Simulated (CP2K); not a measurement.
The N K edge of allylamine was computed by TDDFT (CP2K XAS_TDP, aug-cc-pVDZ, TDA) at these levels: PBE, PBEh(45%) and PBEh(45%) + GW2X. The first three lines of N4 (bonded to C and 2 H) with a strength over 0.0015, energy in eV and strength:

| run | first | second | third |
| --- | --- | --- | --- |
| 1 | 380.23 (0.002) | 381.49 (0.003) | 383.24 (0.003) |
| 2 | 397.44 (0.007) | 398.32 (0.018) | 398.58 (0.015) |
| 3 | 402.99 (0.007) | 403.87 (0.017) | 404.14 (0.015) |

Q: Which run is which?

Run 1: PBE (0 % exact exchange). Run 2: PBEh(45%) (45 % exact exchange). Run 3: PBEh(45%) + GW2X (45 % exact exchange). Self-interaction lifts the core level, so the uncorrected lines rise with the share of exact exchange. The GW2X run keeps the spacings of its parent: 0.88 eV between the first two lines in run 3, 0.88 eV in run 2. Its shift is +5.55 eV, since the Kohn–Sham level at this share of exchange lies that far above the quasiparticle level.

Wall times of the underlying runs (CP2K, core-level spectrum, C3H7N, 11 atoms, basis aug-cc-pVDZ), all on 2 threads of Arm Neoverse V2, shared host:

| level | runs | wall time |
| --- | --- | --- |
| PBEh(45%), all-electron | 2 | 16 to 56 s each |
| PBE, all-electron | 1 | 44 s |

[Hosts, paths, dates, database ids (printed as entryN), source tags and the programs' standing remarks are cut or masked in the printed files.]
